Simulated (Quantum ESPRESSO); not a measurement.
# SrZrO3, cubic perovskite type, strained in the (001) plane: a series in biaxial strain in the plane, part 2 of 7

Aim: how the results for SrZrO3, cubic perovskite type, strained in the (001) plane change with biaxial strain in the plane.

Quantum ESPRESSO 7.5; plane-wave DFT, PBE, GBRV ultrasoft pseudopotentials.

So far. Step 2 (Variable-cell relaxation of the reference):  The last row is no step: it is a fresh SCF in the final cell with a new plane-wave basis, +1 meV from the row before.

The structure was built from a prototype and need not be the compound's stable phase.

## 3. Variable-cell relaxation, -4 %

What the set-up leaves free in this member is relaxed.

Contents of m0.relax.in:

```
&control
  prefix = 'm0.relax'
  outdir = './out'
  pseudo_dir = './pseudo'
  nstep = 40
  forc_conv_thr = 0.001
  calculation = 'vc-relax'
/
&system
  ibrav = 0
  nat = 5
  ntyp = 3
  ecutwfc = 50
  ecutrho = 250
  occupations = 'fixed'
/
&electrons
  conv_thr = 1e-10
  mixing_beta = 0.6
  electron_maxstep = 120
/
&ions
/
&cell
  cell_dofree = 'z'
  press_conv_thr = 0.3
/
ATOMIC_SPECIES
  Sr  87.6200  sr_pbe_v1.uspp.F.UPF
  O   15.9990  o_pbe_v1.2.uspp.F.UPF
  Zr  91.2240  zr_pbe_v1.uspp.F.UPF
CELL_PARAMETERS angstrom
  4.00460136000000 0.00000000000000 0.00000000000000
  0.00000000000000 4.00460136000000 0.00000000000000
  0.00000000000000 0.00000000000000 4.17145975000000
ATOMIC_POSITIONS crystal
  Sr  0.000000000000 0.000000000000 0.000000000000
  O   0.500000000000 0.500000000000 0.000000000000
  Zr  0.500000000000 0.500000000000 0.500000000000
  O   0.500000000000 0.000000000000 0.500000000000
  O   0.000000000000 0.500000000000 0.500000000000
K_POINTS automatic
  6 6 6 0 0 0
```

Started as:

```bash
$ OMP_NUM_THREADS=1 mpirun -n 4 pw.x -nk 4 -in m0.relax.in > m0.relax.out
```

The program printed:

```text
[banner, memory and clock lines left out]
Program PWSCF v.7.5 starts
[citation notice left out]

[...]
Message from routine setup:
[...]
bravais-lattice index     =            0
     lattice parameter (alat)  =       7.5676  a.u.
     unit-cell volume          =     451.4433 (a.u.)^3
     number of atoms/cell      =            5
     number of atomic types    =            3
     number of electrons       =        40.00
     number of Kohn-Sham states=           20
     kinetic-energy cutoff     =      50.0000  Ry
     charge density cutoff     =     250.0000  Ry
     scf convergence threshold =      1.0E-10
     mixing beta               =       0.6000
     number of iterations used =            8  plain     mixing
     energy convergence thresh.=      1.0E-04
     force convergence thresh. =      1.0E-03
     press convergence thresh. =      3.0E-01
     Exchange-correlation= SLA  PW   PBE  PBE
                           (   1   4   3   4   0   0   0)
     nstep                     =           40

[...]
PseudoPot. # 1 for Sr read from file:
     ./pseudo/sr_pbe_v1.uspp.F.UPF
     Pseudo is Ultrasoft + core correction, Zval = 10.0
     Generated by new atomic code, or converted to UPF format
     Using radial grid of  883 points,  6 beta functions with:
                l(1) =   0
                l(2) =   0
                l(3) =   1
                l(4) =   1
                l(5) =   2
                l(6) =   2
     Q(r) pseudized with  6 coefficients,  rinner =    1.400   1.400   1.400
                                                       1.400   1.400

     PseudoPot. # 2 for O  read from file:
     ./pseudo/o_pbe_v1.2.uspp.F.UPF
     Pseudo is Ultrasoft + core correction, Zval =  6.0
     Generated by new atomic code, or converted to UPF format
     Using radial grid of  737 points,  5 beta functions with:
                l(1) =   0
                l(2) =   0
                l(3) =   1
                l(4) =   1
                l(5) =   2
     Q(r) pseudized with  8 coefficients,  rinner =    0.900   0.900   0.900
                                                       0.900   0.900

     PseudoPot. # 3 for Zr read from file:
     ./pseudo/zr_pbe_v1.uspp.F.UPF
     Pseudo is Ultrasoft + core correction, Zval = 12.0
     Generated by new atomic code, or converted to UPF format
     Using radial grid of  887 points,  6 beta functions with:
                l(1) =   0
                l(2) =   0
                l(3) =   1
                l(4) =   1
                l(5) =   2
                l(6) =   2
     Q(r) pseudized with  6 coefficients,  rinner =    1.200   1.200   1.200
                                                       1.200   1.200

     atomic species   valence    mass     pseudopotential
     Sr               10.00    87.62000     Sr( 1.00)
     O                 6.00    15.99900     O ( 1.00)
     Zr               12.00    91.22400     Zr( 1.00)

     16 Sym. Ops., with inversion, found

[...]
number of k points=    40
[...]
Dense  grid:    30087 G-vectors     FFT dimensions: (  40,  40,  40)

     Smooth grid:    21527 G-vectors     FFT dimensions: (  36,  36,  36)

     Check: negative core charge=   -0.000004

     Initial potential from superposition of free atoms

     starting charge      39.9642, renormalised to      40.0000

     negative rho (up, down):  1.215E-01 0.000E+00
     Starting wfcs are   38 randomized atomic wfcs

     per-process dynamical memory:    53.1 Mb

     Self-consistent Calculation

     iteration #  1     ecut=    50.00 Ry     beta= 0.60
     Davidson diagonalization with overlap
     ethr =  1.00E-02,  avg # of iterations =  1.5

     negative rho (up, down):  1.243E-01 0.000E+00

     total energy              =    -266.17620685 Ry
     estimated scf accuracy    <       1.74546231 Ry

     iteration #  2     ecut=    50.00 Ry     beta= 0.60
[...]
negative rho (up, down):  1.261E-01 0.000E+00

[...]
total energy              =    -266.62032139 Ry
     estimated scf accuracy    <       1.65852307 Ry

     iteration #  3     ecut=    50.00 Ry     beta= 0.60
[...]
negative rho (up, down):  1.276E-01 0.000E+00

[...]
total energy              =    -266.90712839 Ry
     estimated scf accuracy    <       0.02138526 Ry

     iteration #  4     ecut=    50.00 Ry     beta= 0.60
[...]
negative rho (up, down):  1.281E-01 0.000E+00

[...]
total energy              =    -266.92742348 Ry
     estimated scf accuracy    <       0.05282128 Ry

     iteration #  5     ecut=    50.00 Ry     beta= 0.60
[...]
negative rho (up, down):  1.287E-01 0.000E+00

[...]
total energy              =    -266.92840154 Ry
     estimated scf accuracy    <       0.00675888 Ry

     iteration #  6     ecut=    50.00 Ry     beta= 0.60
[...]
negative rho (up, down):  1.289E-01 0.000E+00

[...]
total energy              =    -266.93086657 Ry
     estimated scf accuracy    <       0.00536354 Ry

[...]
iteration # 12     ecut=    50.00 Ry     beta= 0.60
[...]
negative rho (up, down):  1.289E-01 0.000E+00

[...]
total energy              =    -266.93177786 Ry
     estimated scf accuracy    <          3.8E-10 Ry

     iteration # 13     ecut=    50.00 Ry     beta= 0.60
[...]
negative rho (up, down):  1.289E-01 0.000E+00

[...]
total energy              =    -266.93177786 Ry
     estimated scf accuracy    <          6.6E-09 Ry

     iteration # 14     ecut=    50.00 Ry     beta= 0.60
[...]
negative rho (up, down):  1.289E-01 0.000E+00

[...]
total energy              =    -266.93177786 Ry
     estimated scf accuracy    <          3.7E-09 Ry

     iteration # 15     ecut=    50.00 Ry     beta= 0.60
[...]
negative rho (up, down):  1.289E-01 0.000E+00

[...]
End of self-consistent calculation

          k = 0.0000 0.0000 0.0000 (  2665 PWs)   bands (ev):

   -36.4829 -23.2314 -14.8293 -14.8293 -14.7325  -6.7534  -6.4460  -6.2115
    -5.2218  -5.1817  -5.1817   8.0302   8.2966   8.2966   8.7896   8.9342
     8.9342   9.6911   9.8640   9.8640

          k = 0.0000 0.0000 0.1600 (  2702 PWs)   bands (ev):

   -36.4821 -23.2296 -14.8271 -14.8271 -14.8060  -6.8546  -6.4407  -5.9806
    -5.1788  -5.1788  -5.0714   7.7506   8.2304   8.2304   8.6211   8.7016
     8.7016   8.8853   9.8161   9.8161

[...]
highest occupied level (ev):    10.0351

!    total energy              =    -266.93177786 Ry
     estimated scf accuracy    <          3.3E-12 Ry

     The total energy is the sum of the following terms:
     one-electron contribution =     -55.25245835 Ry
     hartree contribution      =      51.16499323 Ry
     xc contribution           =     -58.49925402 Ry
     ewald contribution        =    -204.34505872 Ry

     convergence has been achieved in  15 iterations

     negative rho (up, down):  1.289E-01 0.000E+00

     Forces acting on atoms (cartesian axes, Ry/au):

     atom    1 type  1   force =     0.00000000    0.00000000    0.00000000
     atom    2 type  2   force =     0.00000000    0.00000000    0.00000000
     atom    3 type  3   force =     0.00000000    0.00000000    0.00000000
     atom    4 type  2   force =     0.00000000    0.00000000    0.00000000
     atom    5 type  2   force =     0.00000000    0.00000000    0.00000000

     Total force =     0.000000     Total SCF correction =     0.000000

     Computing stress (Cartesian axis) and pressure

     negative rho (up, down):  1.289E-01 0.000E+00
          total   stress  (Ry/bohr**3)                   (kbar)     P=      154.49
   0.00134390   0.00000000   0.00000000          197.69        0.00        0.00
   0.00000000   0.00134390   0.00000000            0.00      197.69        0.00
   0.00000000   0.00000000   0.00046288            0.00        0.00       68.09

     BFGS Geometry Optimization
     Energy error            =      2.4E-03 Ry
     Gradient error          =      0.0E+00 Ry/Bohr
     Cell gradient error     =      6.8E+01 kbar

     number of scf cycles    =   1
     number of bfgs steps    =   0

     enthalpy           new  =    -266.9317778614 Ry

     new trust radius        =       0.0491745103 bohr
     new conv_thr            =            1.0E-10 Ry

     new unit-cell volume =    456.66743 a.u.^3 (    67.67113 Ang^3 )
     density =      5.56631 g/cm^3

CELL_PARAMETERS (angstrom)
   4.004601360   0.000000000   0.000000000
   0.000000000   4.004601360   0.000000000
   0.000000000   0.000000000   4.219731883

ATOMIC_POSITIONS (crystal)
Sr               0.0000000000        0.0000000000        0.0000000000
O                0.5000000000        0.5000000000        0.0000000000
Zr               0.5000000000        0.5000000000        0.5000000000
O                0.5000000000        0.0000000000        0.5000000000
O                0.0000000000        0.5000000000        0.5000000000

[...]
NEW-OLD atomic charge density approx. for the potential
     New effective cutoffs (rho, wfc):  249.55   50.00

     Check: negative core charge=   -0.000004

     negative rho (up, down):  1.290E-01 0.000E+00

     per-process dynamical memory:    73.1 Mb

[...]
!    total energy              =    -266.93349331 Ry
[...]
Total force =     0.000000     Total SCF correction =     0.000000
[...]
number of bfgs steps    =   1
[...]
new trust radius        =       0.0369452500 bohr
[...]
!    total energy              =    -266.93392183 Ry
[...]
Total force =     0.000000     Total SCF correction =     0.000000
[...]
number of bfgs steps    =   2
[...]
new trust radius        =       0.0042554156 bohr
[...]
!    total energy              =    -266.93392678 Ry
[...]
Total force =     0.000000     Total SCF correction =     0.000000
[...]
Self-consistent Calculation

     iteration #  1     ecut=    50.00 Ry     beta= 0.60
     Davidson diagonalization with overlap
     ethr =  1.00E-06,  avg # of iterations =  6.0

     negative rho (up, down):  1.265E-01 0.000E+00

     total energy              =    -266.19961992 Ry
     estimated scf accuracy    <       1.72463681 Ry

[...]
iteration # 21     ecut=    50.00 Ry     beta= 0.60
[...]
negative rho (up, down):  1.316E-01 0.000E+00

[...]
End of self-consistent calculation

          k = 0.0000 0.0000 0.0000 (  2739 PWs)   bands (ev):

   -36.8848 -23.5829 -15.2111 -15.2111 -15.0857  -7.0204  -6.7243  -6.3636
    -5.5795  -5.5212  -5.5212   7.6570   8.0457   8.0457   8.4990   8.7161
     8.7161   9.3463   9.5689   9.5689

          k = 0.0000 0.0000 0.1567 (  2742 PWs)   bands (ev):

   -36.8842 -23.5816 -15.2095 -15.2095 -15.1416  -7.1212  -6.7200  -6.1712
    -5.5191  -5.5191  -5.4383   7.4099   7.9935   7.9935   8.3497   8.5080
     8.5080   8.5957   9.5223   9.5223

[...]
highest occupied level (ev):     9.7807

!    total energy              =    -266.93405015 Ry
     estimated scf accuracy    <          1.6E-13 Ry

     The total energy is the sum of the following terms:
     one-electron contribution =     -57.48010450 Ry
     hartree contribution      =      51.79349552 Ry
     xc contribution           =     -58.43291188 Ry
     ewald contribution        =    -202.81452930 Ry

     convergence has been achieved in  21 iterations

     negative rho (up, down):  1.316E-01 0.000E+00

     Forces acting on atoms (cartesian axes, Ry/au):

     atom    1 type  1   force =     0.00000000    0.00000000    0.00000000
     atom    2 type  2   force =     0.00000000    0.00000000    0.00000000
     atom    3 type  3   force =     0.00000000    0.00000000    0.00000000
     atom    4 type  2   force =     0.00000000    0.00000000    0.00000000
     atom    5 type  2   force =     0.00000000    0.00000000    0.00000000

     Total force =     0.000000     Total SCF correction =     0.000000

     Computing stress (Cartesian axis) and pressure

     negative rho (up, down):  1.316E-01 0.000E+00
          total   stress  (Ry/bohr**3)                   (kbar)     P=      117.35
   0.00119627   0.00000000   0.00000000          175.98        0.00        0.00
   0.00000000   0.00119627   0.00000000            0.00      175.98        0.00
   0.00000000   0.00000000   0.00000074            0.00        0.00        0.11

[...]
```

Wall time 79 s (4 MPI ranks of Arm Neoverse V1, shared host); peak memory 0.4 GiB.

The steps of the relaxation:

| step | energy less that of the first step (eV) | largest force (eV/Å) | volume (Å³) |
| --- | --- | --- | --- |
| 1 | 0.0000 | 0.0000 | 66.90 |
| 2 | -0.0233 | 0.0000 | 67.67 |
| 3 | -0.0292 | 0.0000 | 68.26 |
| 4 | -0.0292 | 0.0000 | 68.32 |
| 5 | -0.0309 | 0.0000 | 68.32 |

| conventional cell, symmetrised | before | after | change |
| --- | --- | --- | --- |
| a (Å) | 4.005 | 4.005 | -0.0 % |
| b (Å) | 4.005 | 4.005 | -0.0 % |
| c (Å) | 4.171 | 4.260 | +2.1 % |
| volume (Å³/atom) | 13.38 | 13.66 | +2.1 % |

Final coordinates:

```cif
data_structure
_symmetry_space_group_name_H-M 'P 1'
_symmetry_Int_Tables_number 1
_cell_length_a 4.0046
_cell_length_b 4.0046
_cell_length_c 4.2604
_cell_angle_alpha 90.000
_cell_angle_beta 90.000
_cell_angle_gamma 90.000
_cell_volume 68.32
loop_
_atom_site_label
_atom_site_type_symbol
_atom_site_fract_x
_atom_site_fract_y
_atom_site_fract_z
_atom_site_occupancy
Sr1 Sr 0.00000 0.00000 0.00000 1
O2 O 0.50000 0.50000 0.00000 1
Zr3 Zr 0.50000 0.50000 0.50000 1
O4 O 0.50000 0.00000 0.50000 1
O5 O 0.00000 0.50000 0.50000 1
```

 The last row is no step: it is a fresh SCF in the final cell with a new plane-wave basis, -2 meV from the row before.

This step gave:

| Property | Result |
| --- | --- |
| free energy | -3631.8228 eV |
| valence top, on the run's zero | 9.781 eV |

(Continued in part 3 of 7.)

[Logs are printed without paths, hosts, clocks, repeated set-up lines and the standing remarks that a program may print on its own settings, such as how far it seeks lower states.]

[Hosts, paths, dates, database ids (printed as entryN), source tags and the programs' standing remarks are cut or masked in the printed files.]

[Maps of the electrostatic potential energy from the unnamed code leave out the sawtooth potential of an applied field or a dipole correction, so their vacuum need not be flat; planar profiles and work functions include it.]
